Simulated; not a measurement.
**Dielectric function and optical constants of MoS2**

Wanted: where MoS2 starts to absorb, how strongly, and its refractive index. The cell comes from an older database entry, whose edges can differ from later determinations, mostly by under a per cent.

Calculated with an electronic-structure code; DFT, PBE, plane-wave PAW, default files, scalar-relativistic, independent-particle optical response without local fields.

The database entry behind the starting cell differs from later determinations by our own check (about 0.3 % long), so it need not match the best structure at ambient conditions.

### 1. Set-up

It takes space group P6_3/mmc (No. 194, hexagonal). Conventional cell: a = 3.169 Å, b = 3.169 Å, c = 12.324 Å, α = 90.00°, β = 90.00°, γ = 120.00°. Nearest to Mo lie 6 S at 2.41 Å. Nearest to S lie 3 Mo at 2.41 Å. Farther neighbours and most contacts between anions are not listed.

### 2. Ground state and bands

First the ground state: is it a metal or has it a gap?

This step: DFT, PBE, plane-wave PAW, default files, scalar-relativistic, ground state.

File input.yaml:

```yaml
crystal:
  lattice:
    - [3.169, 0.0, 0.0]
    - [-1.5845, 2.7444345046, 0.0]
    - [0.0, 0.0, 12.324]
  atoms:
    - { symbol: Mo, position: [0.6666666667, 0.3333333333, 0.75] }
    - { symbol: Mo, position: [0.3333333333, 0.6666666667, 0.25] }
    - { symbol: S, position: [0.6666666667, 0.3333333333, 0.377] }
    - { symbol: S, position: [0.3333333333, 0.6666666667, 0.877] }
    - { symbol: S, position: [0.6666666667, 0.3333333333, 0.123] }
    - { symbol: S, position: [0.3333333333, 0.6666666667, 0.623] }
kpoints:
  mp_grid: { grid: [8, 8, 2] }
  band_path:
    path:
      - [[0.0, 0.0, 0.0], [0.5, 0.0, 0.0], [0.33333333, 0.33333333, 0.0], [0.0, 0.0, 0.0], [0.0, 0.0, 0.5], [0.5, 0.0, 0.5], [0.33333333, 0.33333333, 0.5], [0.0, 0.0, 0.5]]
      - [[0.5, 0.0, 0.5], [0.5, 0.0, 0.0]]
      - [[0.33333333, 0.33333333, 0.0], [0.33333333, 0.33333333, 0.5]]
    npoints: 6
scf:
  occupations: { method: fermi_dirac, width: 0.05 }
  n_extra_bands: 10
hamiltonian:
  xc: pbe
  pseudopotentials: { kind: paw }
output:
  forces: true
  stress: true
  populations: true
  write_bands: true
  write_density: true
  write_potential: true
  elf: true
  volumetric_format: npy
```

Run with:

```sh
dft run input.yaml --threads 4 --pin off --max-ram 8192MiB --backend cpu --events-out ev --progress --plain --runs-dir out
```

Numbers of over 12 decimals in the logs are rounded to 6 here.

The program printed:

```text
scf.n_extra_bands = 10 over 26 filled bands (N_el = 52.0): the run solves 36 bands
Engine: dft, aarch64-unknown-linux-gnu
Pseudopotentials: kind: paw
Pseudopotential: Mo, paw, valence charge 14, recommended cutoff 420 eV (normal), Mo.paw
Pseudopotential: S, paw, valence charge 6, recommended cutoff 420 eV (normal), S.paw
Functional definition: PBE
  parameter kappa = 0.804
  parameter beta = 0.066725
  exchange = pbe_x(kappa = kappa, mu = beta*pi^2/3)
  correlation = pbe_c(beta = beta)
Crystal: 6 atoms, lattice volume = 107.183 Å³
Basis set: ecut = 420 eV, 2081 PW (Γ), exchange–correlation on 48×48×180 points (8 copies of the dense FFT grid, shifted against one another)
Bands: 36, of which v1, the nominal top of the filled ones, is band 26 counted from 1 (25 counted from 0)
Symmetry: 24 space group operations
Space group: P63/mmc (ITA 194), of the structure as read, at distance tolerance 4.8e-5 Å
k-points: 20 of 128
Non-local potential: Mo, projectors of the file, l = 0: 3, l = 1: 2, l = 2: 2, l = 3: 1
Non-local potential: S, projectors of the file, l = 0: 2, l = 1: 2, l = 2: 2
PAW form: soft (Blöchl's): semilocal exchange-correlation on the pseudo side does not see the compensation charge
PAW one-centre angular grid: Mo, 590 points (default); XC on 64 Gauss nodes
PAW one-centre angular grid: S, 110 points (default); XC on 64 Gauss nodes
Initial density: superposition of atomic densities (neutral atoms: chi_scale 0, normalization atom), corrected by the library's trained network
Initial wavefunctions: pseudopotential atomic-orbital guess
Functional: x = pbe(κ = 0.804, μ = 0.219515), c = pbe(β = 0.066725)
SCF iter   1: F=—  HF=-13525.527341 eV  |F-HF|=—  |Δ(HF+E_count)|=         —  Δρ=5.48e-3  dr2=7.75e-3  ethr=1.77e-3  ⟨swp⟩=6.7  Hψ=3175  notcnv=0  defer=2
preconditioner: auto → Resta (q_TF=auto, 2.418 Å⁻¹)  ε∞=6.7  [insulator: Δε(μ)=0.982 eV  Ē_g=8.991 eV  σ=0.050 eV  W_gap=1.00  n_scr=26 (ndim 8)  ℏωp=21.5 eV  f_vac=0.016  D(μ)=0.00/eV (n_scr^D=0)  ε∞_Penn≈6.7]
SCF iter   2: F=—  HF=-13525.535886 eV  |F-HF|=—  |Δ(HF+E_count)|=   8.55e-3  Δρ=3.13e-3  dr2=2.44e-3  ethr=1.49e-5  ⟨swp⟩=2.0  Hψ=1246  notcnv=0  defer=9
SCF iter   3: F=—  HF=-13525.540748 eV  |F-HF|=—  |Δ(HF+E_count)|=   4.86e-3  Δρ=9.37e-4  dr2=2.17e-3  ethr=4.68e-6  ⟨swp⟩=2.1  Hψ=1014  notcnv=0  defer=9
SCF iter   4: F=—  HF=-13525.540529 eV  |F-HF|=—  |Δ(HF+E_count)|=   2.19e-4  Δρ=1.34e-4  dr2=2.47e-5  ethr=4.17e-6  ⟨swp⟩=1.8  Hψ=720  notcnv=0  defer=9
SCF iter   5: F=—  HF=-13525.540672 eV  |F-HF|=—  |Δ(HF+E_count)|=   1.43e-4  Δρ=6.00e-5  dr2=3.22e-6  ethr=4.75e-8  ⟨swp⟩=2.1  Hψ=923  notcnv=0  defer=9
SCF iter   6: F=—  HF=-13525.540675 eV  |F-HF|=—  |Δ(HF+E_count)|=   3.05e-6  Δρ=9.94e-6  dr2=1.54e-7  ethr=6.19e-9  ⟨swp⟩=2.0  Hψ=966  notcnv=0  defer=9
SCF iter   7: F=-13525.540675 eV  HF=-13525.540675 eV  |F-HF|=4.69e-9  |Δ(HF+E_count)|=   5.45e-8  Δρ=2.78e-6  dr2=1.60e-8  ethr=1.92e-10  ⟨swp⟩=12.8  Hψ=4493  notcnv=0
SCF 1 converged in 7 iterations: F = -13525.540675 eV  dr2 = 1.60e-8
  greatest PAW one-centre occupation: 0.998 electrons in one spin orbital (limit 2), on the Mo atom at site 1 (counted from 0), in its partial waves of l = 0
NSCF: frozen V_eff on 57 k-points
SCF converged after 7 iterations
Free energy (F): -13525.540675 eV
Harris-Foulkes:  -13525.540675 eV  (|F-HF|=4.69e-9)
Internal energy: -13525.540671 eV  (E = F + TS)
E sigma→0 (E₀):  -13525.540673 eV
Entropy (-TS):   -0.000003 eV (-0.001 meV/atom)
Fermi energy:    11.323548 eV
--- Per-component energies (eV) ---
  E_band       = -312.455786
  E_kinetic    = 1312.079501
  E_local      = -3923.153579  (includes V_loc(G=0)·N_el)
  E_nonlocal   = 398.371380
  E_hartree    = 1508.566246
  E_xc         = -757.135679
  E_vxc        = -810.202798  (∫ρ·V_xc dr)
  E_paw        = -8803.052177  (= ΣΔE_a)
  E_vpaw       = -306.675828  (= ΣTr[D̂ρ^β])
  E_aug_tail   = 0.000083  (compensation charges beyond the density's cutoff)
  E_ewald      = -3261.216446
  E_smearing   = -0.000003  (= −TS)
  E_closure    = -0.000000  (closes the sum)
  Σ components = -13525.540675   (vs F -13525.540675, Δ=0.00e0)
--- Forces (eV/Å), atoms counted from 1 ---
  atom   1  Mo     0.00000000     0.00000000     0.00000000
  atom   2  Mo    -0.00000000    -0.00000000     0.00000000
  atom   3  S      0.00000000    -0.00000000    -0.06510001
  atom   4  S     -0.00000000     0.00000000    -0.06510001
  atom   5  S      0.00000000    -0.00000000     0.06510001
  atom   6  S     -0.00000000     0.00000000     0.06510001
  max |Σ_I F_I| component: 2.54e-17 eV/Å
--- Stress (GPa, compression-positive) ---
        1.853481       0.000000      -0.000000
        0.000000       1.853481       0.000000
       -0.000000       0.000000       2.268894
  P = ⅓ Tr σ = 1.9920 GPa (19.920 kbar)
--- Band table (eV; the first three rows and the last of 20) ---
  k-point 0: bands = [... 22 lower, 8.7671, 9.7122, 9.7500, 10.8973, 12.9944, 12.9944, 13.0225, 13.0225, ... 6 higher]
  k-point 1: bands = [... 22 lower, 8.7438, 8.7438, 10.6307, 10.6307, 12.9998, 12.9998, 12.9998, 12.9998, ... 6 higher]
  k-point 2: bands = [... 22 lower, 8.8760, 9.7530, 9.8522, 10.4443, 12.6775, 12.7857, 12.8983, 12.9322, ... 6 higher]
  k-point 19: bands = [... 22 lower, 8.1533, 8.1533, 10.0761, 10.0761, 12.1221, 12.1221, 13.2728, 13.2728, ... 6 higher]
--- Löwdin populations: 6 sites ---
  site symbol       q [e]
     0     Mo     13.6786
     1     Mo     13.6786
     2      S      6.0613
     3      S      6.0613
     4      S      6.0613
     5      S      6.0613
  spilling = 0.007651 (of n_electrons = 52.000000)
```

Run time: 2.4 s. Hardware: 4 threads of Arm Neoverse V2, shared host; peak memory 0.45 GiB; 9.1 s of CPU time.

Read-outs, printed or worked out from the files:

```
free energy                  : -13525.5407 eV
Fermi energy                 : 11.32 eV
gap by band count            : 0.9787 eV
electrons                    : 52
symmetry operations          : 24
pressure                     : 1.992 GPa
volume                       : 107.2 Å³
gap on the path              : 0.8845 eV
least direct gap on the path : 1.654 eV
```

There is a gap, 0.88 eV on the path, so no carriers' term is needed. The cell is left with a pressure of 2.0 GPa and forces up to 0.07 eV/Å, as it stands unrelaxed at this level.

Electronic bands along the path, in eV, zero at the Fermi level; v1 is the highest filled band, c1 the lowest empty one:

| point | v4 | v3 | v2 | v1 | c1 | c2 | c3 | c4 |
| --- | --- | --- | --- | --- | --- | --- | --- | --- |
| Γ | -2.56 | -1.61 | -1.57 | -0.43 | 1.67 | 1.67 | 1.70 | 1.70 |
| halfway | -2.73 | -2.03 | -1.92 | -1.79 | 0.78 | 1.17 | 1.38 | 1.61 |
| M | -2.16 | -1.96 | -1.83 | -1.70 | 1.17 | 1.22 | 1.57 | 1.83 |
| halfway | -3.21 | -2.77 | -1.51 | -1.33 | 1.02 | 1.13 | 1.87 | 1.98 |
| K | -3.12 | -3.12 | -1.20 | -1.03 | 0.62 | 0.62 | 1.42 | 2.40 |
| halfway | -2.23 | -2.02 | -1.91 | -1.88 | 0.46 | 1.20 | 1.29 | 1.38 |
| Γ | -2.56 | -1.61 | -1.57 | -0.43 | 1.67 | 1.67 | 1.70 | 1.70 |
| halfway | -2.56 | -2.26 | -1.06 | -0.49 | 1.67 | 1.67 | 1.69 | 1.69 |
| A | -2.58 | -2.58 | -0.69 | -0.69 | 1.68 | 1.68 | 1.68 | 1.68 |
| halfway | -2.48 | -2.48 | -1.80 | -1.80 | 1.12 | 1.12 | 1.26 | 1.26 |
| L | -2.06 | -2.06 | -1.76 | -1.76 | 1.19 | 1.19 | 1.71 | 1.71 |
| halfway | -3.02 | -3.02 | -1.42 | -1.42 | 1.08 | 1.08 | 1.91 | 1.91 |
| H | -3.30 | -3.30 | -1.12 | -1.12 | 0.62 | 0.62 | 1.88 | 1.88 |
| halfway | -2.18 | -2.18 | -1.89 | -1.89 | 0.79 | 0.79 | 1.39 | 1.39 |
| A | -2.58 | -2.58 | -0.69 | -0.69 | 1.68 | 1.68 | 1.68 | 1.68 |
| jump to L | -2.06 | -2.06 | -1.76 | -1.76 | 1.19 | 1.19 | 1.71 | 1.71 |
| halfway | -2.13 | -1.99 | -1.80 | -1.72 | 1.18 | 1.21 | 1.61 | 1.80 |
| M | -2.16 | -1.96 | -1.83 | -1.70 | 1.17 | 1.22 | 1.57 | 1.83 |
| jump to K | -3.12 | -3.12 | -1.20 | -1.03 | 0.62 | 0.62 | 1.42 | 2.40 |
| halfway | -3.20 | -3.20 | -1.18 | -1.06 | 0.62 | 0.62 | 1.54 | 2.25 |
| H | -3.30 | -3.30 | -1.12 | -1.12 | 0.62 | 0.62 | 1.88 | 1.88 |

ELF in the ac plane at fractional y = 0.333, with atoms of Mo and S within 0.2 Å of it. It is the smooth field of the valence electrons, not physical close to the nuclei.

Values, 24 rows by 16 columns, each cell a mean:
```
0.19 0.30 0.38 0.39 0.33 0.23 0.14 0.07 0.04 0.03 0.03 0.03 0.03 0.03 0.05 0.10
0.58 0.69 0.74 0.74 0.71 0.61 0.46 0.29 0.15 0.08 0.05 0.04 0.06 0.10 0.22 0.40
0.71 0.75 0.77 0.77 0.76 0.72 0.62 0.47 0.31 0.20 0.15 0.14 0.16 0.25 0.41 0.59
0.64 0.71 0.73 0.73 0.71 0.66 0.54 0.39 0.28 0.23 0.23 0.23 0.22 0.24 0.33 0.50
0.30 0.42 0.51 0.52 0.45 0.34 0.25 0.29 0.43 0.56 0.64 0.65 0.59 0.47 0.32 0.24
0.20 0.21 0.28 0.29 0.23 0.19 0.33 0.60 0.73 0.68 0.51 0.47 0.63 0.73 0.67 0.41
0.20 0.25 0.33 0.35 0.28 0.21 0.27 0.49 0.67 0.70 0.64 0.62 0.69 0.70 0.56 0.33
0.44 0.56 0.62 0.63 0.58 0.48 0.35 0.27 0.29 0.38 0.45 0.47 0.41 0.31 0.25 0.30
0.70 0.74 0.75 0.75 0.74 0.71 0.61 0.47 0.32 0.22 0.19 0.18 0.20 0.26 0.40 0.58
0.68 0.75 0.77 0.77 0.75 0.70 0.58 0.42 0.26 0.15 0.11 0.10 0.12 0.20 0.35 0.54
0.45 0.59 0.66 0.66 0.61 0.50 0.34 0.19 0.09 0.04 0.03 0.03 0.03 0.06 0.13 0.28
0.08 0.13 0.18 0.19 0.15 0.10 0.06 0.05 0.07 0.11 0.15 0.15 0.12 0.08 0.05 0.05
0.19 0.07 0.03 0.02 0.05 0.14 0.32 0.53 0.70 0.80 0.85 0.86 0.83 0.75 0.60 0.39
0.58 0.26 0.08 0.07 0.18 0.48 0.74 0.86 0.90 0.90 0.89 0.88 0.89 0.90 0.88 0.79
0.71 0.42 0.18 0.15 0.33 0.63 0.80 0.83 0.73 0.42 0.19 0.16 0.32 0.65 0.82 0.82
0.64 0.38 0.19 0.16 0.30 0.56 0.75 0.82 0.76 0.56 0.34 0.30 0.47 0.72 0.82 0.79
0.30 0.18 0.14 0.14 0.17 0.26 0.42 0.57 0.65 0.67 0.65 0.65 0.67 0.67 0.61 0.47
0.21 0.28 0.36 0.37 0.33 0.25 0.20 0.20 0.23 0.25 0.26 0.26 0.26 0.24 0.21 0.18
0.20 0.23 0.27 0.28 0.26 0.22 0.23 0.29 0.36 0.40 0.41 0.41 0.40 0.38 0.31 0.23
0.44 0.24 0.14 0.13 0.20 0.37 0.58 0.72 0.76 0.72 0.65 0.63 0.70 0.76 0.75 0.64
0.70 0.43 0.21 0.18 0.34 0.62 0.79 0.82 0.72 0.39 0.13 0.10 0.27 0.64 0.81 0.81
0.68 0.38 0.15 0.12 0.28 0.60 0.79 0.85 0.81 0.65 0.49 0.46 0.58 0.77 0.85 0.82
0.45 0.18 0.05 0.04 0.12 0.35 0.63 0.80 0.89 0.92 0.93 0.93 0.92 0.90 0.84 0.71
0.08 0.04 0.03 0.03 0.04 0.06 0.14 0.27 0.42 0.54 0.61 0.62 0.57 0.47 0.32 0.18
```
Atoms in or near the plane, at fractional coordinates: Mo at (0.67, 0.75), S at (0.67, 0.38), S at (0.67, 0.12).

Electrostatic potential energy in the ac plane at fractional y = 0.333, with atoms of Mo and S within 0.2 Å of it. With pseudopotentials it is smooth inside the atoms' cores, unlike the true potential.

Ten even steps from '_' (-46 eV) to '@' (15 eV), each cell a mean:
```
@@@@@@@@@@@@@@@@@@@@@@@@@@@@@@@@
@@@@@@@@@@@@@@@@@@@@@@@@@@@@@@@@
%%%%####%%%%@@@@@@@@@@@@@@@@@@@@
%%%%%%%%%%%%%%%%%%%%%%%%%%%%%%%%
%%%%@@@@@@%%%%**==::::::::==**##
##%%@@@@%%%%**::____________..++
##%%@@@@%%%%**==..__________::**
%%%%%%%%%%%%%%##**++====++**##%%
%%%%####%%%%%%@@@@@@@@@@@@@@@@@@
@@%%%%%%%%%%@@@@@@@@@@@@@@@@@@@@
@@@@@@@@@@@@@@@@@@@@@@@@@@@@@@@@
@@@@@@@@@@@@@@@@@@@@@@@@@@@@@@@@
@@@@@@@@@@@@@@@@@@@@@@@@@@@@@@@@
@@@@@@@@@@@@@@%%**++====++**##%%
%%@@@@@@@@@@%%++----====--::==##
%%@@@@@@@@%%%%**==----------++##
%%%%%%%%%%%%%%%%%%##****####%%%%
##********##%%%%@@@@@@@@@@@@%%%%
####****####%%%%%%%%%%%%%%%%%%%%
%%%%%%%%%%%%%%%%**++====++**##%%
%%@@@@@@@@@@%%++----====--::==##
@@@@@@@@@@@@%%**------------++##
@@@@@@@@@@@@@@@@%%##****##%%%%@@
@@@@@@@@@@@@@@@@@@@@@@@@@@@@@@@@
```
Atoms in or near the plane, at fractional coordinates: Mo at (0.67, 0.75), S at (0.67, 0.38), S at (0.67, 0.12).

(Part 1 of 2 ends here.)

[Logs are printed without paths, hosts, clocks, repeated set-up lines and the standing remarks that a program may print on its own settings, such as how far it seeks lower states.]

[Hosts, paths, dates, database ids (printed as entryN), source tags and the programs' standing remarks are cut or masked in the printed files.]
